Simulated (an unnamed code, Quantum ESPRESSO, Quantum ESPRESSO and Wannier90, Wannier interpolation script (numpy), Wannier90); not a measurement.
# free-standing triangular Re monolayer, spacing 3.288 A: anomalous Hall and Nernst conductivities from Wannier functions

Aim: the intrinsic anomalous Hall and Nernst conductivities of free-standing triangular Re monolayer, spacing 3.288 A, and how far they are converged.

Method: PBE, plane waves, spinors with spin–orbit coupling; Wannier interpolation, in Quantum ESPRESSO and Wannier90.

Report form: the programs' logs are mostly left out.

**1. The structure**

The cell holds 1 atom: 1 Re. Its edges and angles: a = 3.288 Å, b = 3.288 Å, c = 14.000 Å, α = 90.0°, β = 90.0°, γ = 120.0°. model lattice. Vacuum lies along c.

 

**2. SCF on spinors**

Anomalous and spin Hall currents need spin–orbit coupling here, so the states are spinors from the start. The run fixes the density and the energy scale for the windows of the Wannier step. With the coupling on, the direction of the moments lowers the symmetry and decides which components may be finite.

Starting order: parallel moments, majority spin along (0.00, 0.00, 1.00).

Input file scf.in:

```
&control
  calculation = 'scf', prefix = 'w', outdir = './tmp', pseudo_dir = './pseudo'
/
&system
  ibrav = 0, nat = 1, ntyp = 1
  ecutwfc = 61
  occupations = 'smearing', smearing = 'fd', degauss = 0.003675
  nbnd = 29
  noncolin = .true., lspinorb = .true.
  starting_magnetization(1) = 0.100, angle1(1) = 0.0000, angle2(1) = 0.0000
/
&electrons
  conv_thr = 1e-09, mixing_beta = 0.4, mixing_mode = 'plain', electron_maxstep = 100
/
CELL_PARAMETERS angstrom
 3.28800000 0.00000000 0.00000000
 -1.64400000 2.84749200 0.00000000
 0.00000000 0.00000000 14.00000000
ATOMIC_SPECIES
 Re 1.0 Re.upf
ATOMIC_POSITIONS crystal
 Re 0.00000000 0.00000000 0.50000000
K_POINTS automatic
 7 7 1 0 0 0
```

Run with:

```
$ OMP_NUM_THREADS=1 mpirun -n 2 pw.x -nk 2 -in scf.in > scf.out
```

Run time: 46 s. Hardware: 2 MPI ranks of Arm Neoverse V2, shared host; 91 s of CPU time.

Read from the output:

```
Fermi energy           : -1.350 eV
magnetization          : 0, 0, 2.51 μB
absolute magnetization : 2.52 μB
```

Spin moment in the sphere by atom:

```csv
atom,x (μB),y (μB),z (μB),size
Re1,0.00,0.00,2.15,2.15
```

The run ends ferromagnetic, in the typed pattern.

**3. States along a path**

A path that lies mostly off the mesh serves as the test of the interpolation.

Input file bands.in:

```
&control
  calculation = 'bands', prefix = 'w', outdir = './tmp', pseudo_dir = './pseudo', verbosity = 'low'
/
&system
  ibrav = 0, nat = 1, ntyp = 1
  ecutwfc = 61
  occupations = 'smearing', smearing = 'fd', degauss = 0.003675
  nbnd = 29
  noncolin = .true., lspinorb = .true.
  starting_magnetization(1) = 0.100, angle1(1) = 0.0000, angle2(1) = 0.0000
/
&electrons
  conv_thr = 1e-09, mixing_beta = 0.4, mixing_mode = 'plain', electron_maxstep = 100, diago_full_acc = .true.
/
CELL_PARAMETERS angstrom
 3.28800000 0.00000000 0.00000000
 -1.64400000 2.84749200 0.00000000
 0.00000000 0.00000000 14.00000000
ATOMIC_SPECIES
 Re 1.0 Re.upf
ATOMIC_POSITIONS crystal
 Re 0.00000000 0.00000000 0.50000000
K_POINTS crystal_b
4
 0.00000000 0.00000000 0.00000000 10
 0.49999997 0.00000004 0.00000000 10
 0.33333331 0.33333340 0.00000000 10
 0.00000000 0.00000000 0.00000000 10
```

Run with:

```
$ OMP_NUM_THREADS=1 mpirun -n 2 pw.x -nk 2 -in bands.in > bands.out
```

Run time: 74 s. Hardware: 2 MPI ranks; 2.5 min of CPU time.

**4. Non-self-consistent run**

This interface needs every point of a uniform mesh, without symmetry, and many empty states for the outer window.

Input file nscf.in:

```
&control
  calculation = 'nscf', prefix = 'w', outdir = './tmp', pseudo_dir = './pseudo', verbosity = 'low'
/
&system
  ibrav = 0, nat = 1, ntyp = 1
  ecutwfc = 61
  occupations = 'smearing', smearing = 'fd', degauss = 0.003675
  nbnd = 89
  noncolin = .true., lspinorb = .true.
  starting_magnetization(1) = 0.100, angle1(1) = 0.0000, angle2(1) = 0.0000
  nosym = .true., noinv = .true.
/
&electrons
  conv_thr = 1e-09, mixing_beta = 0.4, mixing_mode = 'plain', electron_maxstep = 100, diago_full_acc = .true.
/
CELL_PARAMETERS angstrom
 3.28800000 0.00000000 0.00000000
 -1.64400000 2.84749200 0.00000000
 0.00000000 0.00000000 14.00000000
ATOMIC_SPECIES
 Re 1.0 Re.upf
ATOMIC_POSITIONS crystal
 Re 0.00000000 0.00000000 0.50000000
K_POINTS crystal
25
 0.0000000000 0.0000000000 0.0000000000 0.04000000
 0.0000000000 0.2000000000 0.0000000000 0.04000000
 0.0000000000 0.4000000000 0.0000000000 0.04000000
 ... (the rest of the uniform mesh)
```

Run with:

```
$ OMP_NUM_THREADS=1 mpirun -n 2 pw.x -nk 2 -in nscf.in > nscf.out
```

Elapsed: 5 min, on 2 MPI ranks; 9.9 min of CPU time.

**5. Overlaps, projections and spin matrices**

Overlaps between neighbouring points give spreads and the position operator; the spin matrices serve the spin current.

Input file pw2wan.in:

```
&inputpp
  outdir = './tmp', prefix = 'w', seedname = 'w'
  write_mmn = .true., write_amn = .true., write_spn = .true., spn_formatted = .true.
/
```

Run with:

```
$ OMP_NUM_THREADS=1 mpirun -n 2 pw2wannier90.x -in pw2wan.in > pw2wannier90.out
```

Wall time 32 s (2 MPI ranks); 65 s of CPU time.

**6. A variant**

This run tests a mistake that is easy to make.

Input file w.win:

```
num_wann = 16
num_bands = 81
exclude_bands = 1-8
dis_win_max = 23.09
dis_froz_max = 1.65
dis_num_iter = 40
dis_conv_tol = 1e-7
dis_mix_ratio = 0.8
num_iter = 0
conv_tol = 1e-6
conv_window = 4
num_print_cycles = 50
guiding_centres = true
spinors = true
spn_formatted = true
write_u_matrices = true
begin projections
f=0.000000,0.000000,0.500000:s;p;d
end projections
begin unit_cell_cart
ang
 3.28800000 0.00000000 0.00000000
 -1.64400000 2.84749200 0.00000000
 0.00000000 0.00000000 14.00000000
end unit_cell_cart
begin atoms_frac
Re 0.00000000 0.00000000 0.50000000
end atoms_frac
mp_grid = 5 5 1
begin kpoints
 0.0000000000 0.0000000000 0.0000000000
 0.0000000000 0.2000000000 0.0000000000
 0.0000000000 0.4000000000 0.0000000000
 ... (the rest of the uniform mesh)
end kpoints
```

Run with:

```
$ OMP_NUM_THREADS=1 wannier90.x w > wannier90_bad.out
```

The run ended with an error.

The program's message: “w.amn has too many projections to be used without selecting a subset”

The fault put into the input: num_wann against the projections.

The number of functions must equal the number of projections that were written, unless a subset of them is selected.

**7. Wannier90**

The subspace is chosen for smoothness across the zone with the frozen states kept; with no localisation steps the functions are the projections of the trial orbitals on that subspace.

Changes to w.win since step 6:

```diff
@@ -1,2 +1,2 @@
-num_wann = 16
+num_wann = 18
 num_bands = 81
```

Run with:

```
$ OMP_NUM_THREADS=1 mpirun -n 2 wannier90.x w > wannier90.out
```

Hardware: 2 MPI ranks.

Wannier90's subspace iteration was stopped at its cap, which is common practice; the check of the interpolation is the first test of the model.

This step gave:

| Item | Value |
| --- | --- |
| gauge-invariant spread | 20.57 Å² |
| diagonal spread | 6.37e-4 Å² |
| off-diagonal spread | 13.65 Å² |
| total spread | 34.22 Å² |

**8. Check of the interpolation**

Before any sum the model is held against the path.

Input file w.win:

```
(the same file with)
geninterp = true
```

Run with:

```
$ OMP_NUM_THREADS=1 postw90.x w > geninterp.out
```

Wannier model against the run's bands. Electronic bands along the path, in eV, zero at the Fermi level; # counts the bands kept:

```csv
point,#4,#5,#6,#7,#8,#9,#10,#11
Γ,-1.23,-0.48,-0.45,-0.39,0.43,0.45,0.63,0.86
halfway,-1.43,-1.26,-0.62,-0.11,0.16,0.39,0.96,1.22
M,-1.16,-0.38,-0.36,1.32,1.39,1.48,1.77,1.78
halfway,-1.11,-0.72,-0.29,-0.04,0.53,1.16,1.53,3.31
K,-1.05,-1.05,-0.51,-0.38,0.27,0.56,1.59,3.15
halfway,-1.53,-1.36,-0.82,-0.28,0.17,0.70,1.07,1.65
Γ,-1.23,-0.48,-0.45,-0.39,0.43,0.45,0.63,0.86
```

The same for DFT:

```csv
point,#4,#5,#6,#7,#8,#9,#10,#11
Γ,-1.23,-0.48,-0.45,-0.39,0.43,0.45,0.63,0.86
M,-1.15,-0.37,-0.33,1.32,1.33,1.48,1.70,1.76
K,-1.07,-1.05,-0.52,-0.39,0.26,0.54,1.59,3.05
Γ,-1.23,-0.48,-0.45,-0.39,0.43,0.45,0.63,0.86
```

Numbers from this step:

```yaml
miss_along_the_path_near_the_fermi_energy_r_m_s: 0.0229 eV
miss_along_the_path_near_the_fermi_energy_largest: 0.1729 eV
```

**9. Hall conductivity by postw90**

postw90 sums the same curvature point by point at zero temperature, here on a coarse mesh as a check of size and sign.

Input file w.win:

```
(the same file with)
berry = true
berry_task = ahc
berry_kmesh = 55 55 1
berry_curv_adpt_kmesh = 3
berry_curv_adpt_kmesh_thresh = 100
fermi_energy_min = -2.3499
fermi_energy_max = -0.3499
fermi_energy_step = 0.1
```

Run with:

```
$ OMP_NUM_THREADS=1 mpirun -n 2 postw90.x w > ahc.out
```

Hardware: 2 MPI ranks.

T = 0 K, mesh [55, 55, 1]. Anomalous Hall conductivity, xy against shift of the Fermi energy, zero at the Fermi energy typed for the model:

```csv
shift of the Fermi energy (eV),"anomalous Hall conductivity, xy (e²/h)"
-1.000,-0.969
-0.900,-0.01
-0.800,0.743
-0.700,2.97
-0.600,2.13
-0.500,1.96
-0.400,0.991
-0.300,-1.16
-0.200,-2.3
-0.100,-2.88
0.000,-1.62
0.100,-1.61
0.200,-3.37
0.300,-4.32
0.400,-3.67
0.500,-2.05
0.600,-1.42
0.700,-1.53
0.800,-1.79
0.900,-1.23
1.000,-1.25
```

The scan is centred on the Fermi energy typed for the model. At zero temperature and on this coarse mesh it is a rough check: at zero shift it gives -1.617 against -1.772 from the script's dense sum.

**10. Interpolation on dense meshes**

Now the model is summed over the zone. Several meshes show the convergence; the finer ones use the symmetry of the state to skip equivalent points.

A script takes Wannier90's subspace and gauge as they are, with no iterations of its own, and reads the exact spin matrices. Pairs of states closer than 0.02 eV are damped in the spin and orbital sums (the key broadening serves the optics alone). Meshes are rounded to multiples of the Wannier mesh, and the results are averaged over the point group, which imposes its zeros and equalities. The cell holds 14.0 Å along the normal, vacuum included. Logs give S/cm of that cell; tables and results give the sheet's conductance, and components with a current or field along the normal have no meaning. The axis is that of the majority spin, which the programs print as a positive magnetization.

Input file berry.in:

```
seed = w
model = wannier90
reduce_mesh = true
fermi_energy = -1.34994
temperature = 200
threads = 2
electrons = 7
moments = 0.000 0.000 2.152
meshes = 55 55 1  125 125 1  185 185 1
outer_window = -6.54 23.09
frozen_window = -6.54 1.65
broadening = 0.05
plane = -0.5 -0.5 -0.0  1 0 0  0 1 0
plane_points = 61
node_window = 0.2
node_mesh = 14
```

Run with:

```
$ python berry.py berry.in
```

The job ended after 4.1 s (2 threads; peak memory 0.16 GiB; 6.3 s of CPU time).

The model follows the run's bands within 1.5 eV of the Fermi energy to 23 meV r.m.s. and 173 meV at worst, inside the 50 and 400 meV that were set as limits.

On the meshes from coarse to fine the Hall conductance at 200 K reads -1.777, -1.769 and -1.772 e²/h. The last step changes it by under 1 %, so at the Fermi energy the sum has settled for this model.

On the meshes from coarse to fine the spin Hall component z:xy at 200 K reads 0.500, 0.497 and 0.499 (hbar/e) e²/h. The last step changes it by under 1 %, so at the Fermi energy the sum has settled for this model.

T = 200 K, mesh [185, 185, 1]. Table of anomalous Hall conductivity, xy by shift of the Fermi energy, zero at the neutral filling:

```csv
shift of the Fermi energy (eV),"anomalous Hall conductivity, xy (e²/h)"
-1.50,2.66
-1.40,1.54
-1.35,0.677
-1.25,-0.13
-1.20,-0.405
-1.10,-1.13
-1.00,-1.13
-0.95,-0.729
-0.85,0.216
-0.75,1.84
-0.70,2.80
-0.60,2.49
-0.55,2.00
-0.45,2.11
-0.35,0.285
-0.30,-0.851
-0.20,-2.26
-0.10,-2.73
-0.05,-2.32
0.00,-1.77
0.05,-1.56
0.10,-1.60
0.20,-2.99
0.30,-4.28
0.35,-4.25
0.45,-2.85
0.55,-1.80
0.60,-1.50
0.70,-1.46
0.75,-1.75
0.85,-1.55
0.95,-1.21
1.00,-1.17
1.10,-1.24
1.20,-1.63
1.25,-2.15
1.35,-4.15
1.40,-3.56
1.50,-3.68
```

T = 200 K, mesh [185, 185, 1]. Table of anomalous Nernst conductivity, xy by shift of the Fermi energy, zero at the neutral filling:

```csv
shift of the Fermi energy (eV),"anomalous Nernst conductivity, xy (nA/K)"
-1.50,-2.92
-1.35,2.25
-1.20,1.21
-1.05,0.273
-0.95,-1.62
-0.80,-3.04
-0.65,0.549
-0.50,-0.4
-0.35,3.87
-0.20,1.34
-0.05,-2.11
0.00,-1.44
0.05,-0.291
0.20,4.63
0.35,-0.616
0.50,-1.97
0.65,-0.013
0.80,-0.588
0.95,-0.272
1.05,0.134
1.20,1.40
1.35,0.483
1.50,-3.02
```

Bands and moments of 0 K. The anomalous Nernst conductivity, xy by T:

```csv
T (K),"anomalous Nernst conductivity, xy (nA/K)"
50,-0.316
100,-0.685
150,-1.09
200,-1.44
300,-1.86
400,-1.87
500,-1.52
```

T = 200 K, mesh [185, 185, 1]. Table of spin Hall conductivity, z:xy by shift of the Fermi energy, zero at the neutral filling:

shift of the Fermi energy (eV), spin Hall conductivity, z:xy ((hbar/e) e²/h) and a bar from the least value:
```
    -1.50      -1.69 
    -1.40      -1.28 ####
    -1.35      -0.94 #######
    -1.25      -0.81 #########
    -1.20      -0.86 ########
    -1.10      -1.07 ######
    -1.00      -1.17 #####
    -0.95      -1.21 #####
    -0.85      -0.75 #########
    -0.75       0.28 ###################
    -0.70       0.77 ########################
    -0.60       0.71 #######################
    -0.55       0.50 #####################
    -0.45       0.28 ###################
    -0.35       0.95 ##########################
    -0.30       1.15 ###########################
    -0.20       1.42 ##############################
    -0.10       1.25 ############################
    -0.05       0.91 #########################
     0.00       0.50 #####################
     0.05       0.26 ###################
     0.10       0.12 #################
     0.20       0.02 #################
     0.30      -0.16 ###############
     0.35      -0.26 ##############
     0.45      -0.52 ###########
     0.55      -0.46 ############
     0.60      -0.38 #############
     0.70      -0.23 ##############
     0.75      -0.31 #############
     0.85      -0.27 ##############
     0.95      -0.07 ################
     1.00       0.01 ################
     1.10       0.15 ##################
     1.20       0.33 ####################
     1.25       0.50 #####################
     1.35       0.93 #########################
     1.40       0.39 ####################
     1.50      -0.55 ###########
```

Sign(Ω) log10(1 + |Ω|/Å²), Ω along z of the filled states over k along [1.0, 0.0, 0.0] and k along [0.0, 1.0, 0.0].

Ten even steps from '0' (-0.76) to '9' (1.04), each cell a mean:
```
456944555546865457955656558755
556933555553377556996655667976
988903544445416888986755566688
431036544444555312345655555665
555565544444445555555655555556
655444444444554444445555555555
554444446888887644444556666666
455444448999999985444445457875
734544448999999999644445339888
683254448999999999975445329656
568445446999988899998445619655
556916544899998889999644544865
656923544579999999999844452386
888933544446999999999844445437
578754544444589999999844444554
666666655444446788888644444455
555555555544444455444444444556
655555556555555544444445565555
566555556543213555444445630134
886665557689888614544445309889
679766556699655773355555339655
557855656559754568645555449654
```
Columns: k along [1.0, 0.0, 0.0] from -0.5 to 0.5; rows upwards: k along [0.0, 1.0, 0.0] from -0.5 to 0.5.

**11. Spin Hall conductivity by postw90**

postw90 gives one component by its own formula, as a check of size and sign.

Input file w.win:

```
(the same file with)
berry = true
berry_task = shc
shc_method = qiao
berry_kmesh = 55 55 1
shc_alpha = 1
shc_beta = 2
shc_gamma = 3
kubo_adpt_smr = false
kubo_smr_fixed_en_width = 0.05
fermi_energy_min = -2.3499
fermi_energy_max = -0.3499
fermi_energy_step = 0.1
```

Run with:

```
$ OMP_NUM_THREADS=1 mpirun -n 2 postw90.x w > shc.out
```

T = 0 K, mesh [55, 55, 1]. Spin Hall conductivity, z:xy against shift of the Fermi energy, zero at the Fermi energy typed for the model:

```csv
shift of the Fermi energy (eV),"spin Hall conductivity, z:xy ((hbar/e) e²/h)"
-1.000,-1.18
-0.900,-0.888
-0.800,-0.271
-0.700,0.922
-0.600,0.571
-0.500,0.543
-0.400,0.891
-0.300,1.17
-0.200,1.41
-0.100,1.24
0.000,0.411
0.100,0.099
0.200,0.071
0.300,-0.181
0.400,-0.407
0.500,-0.467
0.600,-0.358
0.700,-0.215
0.800,-0.252
0.900,-0.137
1.000,0.069
```

The scan is centred on the Fermi energy typed for the model. At zero temperature and on this coarse mesh it is a rough check: at zero shift it gives 0.411 against 0.499 from the script's dense sum.

**12. A check by hand**

The log gives -490.4 S/cm for a cell 14.00 Å high. A sheet's conductance is that value times the height: -490.4 S/cm × 14.00×10⁻⁸ cm = -6.866×10⁻⁵ S. One quantum is e²/h = 3.874×10⁻⁵ S, so the sheet carries -1.772 e²/h, whatever the vacuum.

**13. Outcome**

```
state                                                     : ferromagnetic
anomalous Hall conductivity at 200 K, σ_xy                : -1.772 e²/h
anomalous Nernst conductivity at 200 K, α_xy              : -1.44 nA/K
spin Hall conductivity z:xy (spin:current,field) at 200 K : 0.499 (hbar/e) e²/h
Wannier functions                                         : 18, miss along the path 23 meV r.m.s. near the Fermi energy
```

At 200 K the intrinsic Hall conductivity of the sheet is -1.77 e²/h. The spin Hall conductivity z:xy is 0.499 (hbar/e) e²/h. Within ±1.0 eV this spin Hall component is largest in size, about 1.4, with the Fermi energy shifted by -0.20 eV, and it changes sign in that range; away from zero shift the mesh wasn't checked. A shift of the Fermi energy by ±0.1 eV moves the largest component between -2.73 and -1.56 e²/h, so doping, disorder or another functional can change it much. The curvature on the map reaches about 37 Å². In the results only the spin Hall component with the spin along the moments is given; where spin–orbit splittings are small, it also hangs on the damping of close pairs (0.02 eV here). Only the intrinsic part is computed; wherever there are carriers, scattering adds side-jump and skew parts of either sign. The typed magnetic state was kept; it was not shown to be the lowest, and a real sample may order otherwise. The atoms were not relaxed.

[Logs and program files are shortened in this print: banners, set-up blocks, solver, clock and traceback lines can be left out without a mark of their own.]

[Logs are printed without paths, hosts, clocks, repeated set-up lines and the standing remarks that a program may print on its own settings, such as how far it seeks lower states.]

[Hosts, paths, dates, database ids (printed as entryN), source tags and the programs' standing remarks are cut or masked in the printed files.]

[Where a cell is said to come from a database of computed structures, the database is the Materials Project.]

[Lattice constants of own cells that a recipe calls measured were typed without a cited source.]

[This study's Quantum ESPRESSO runs used version 7.5.]
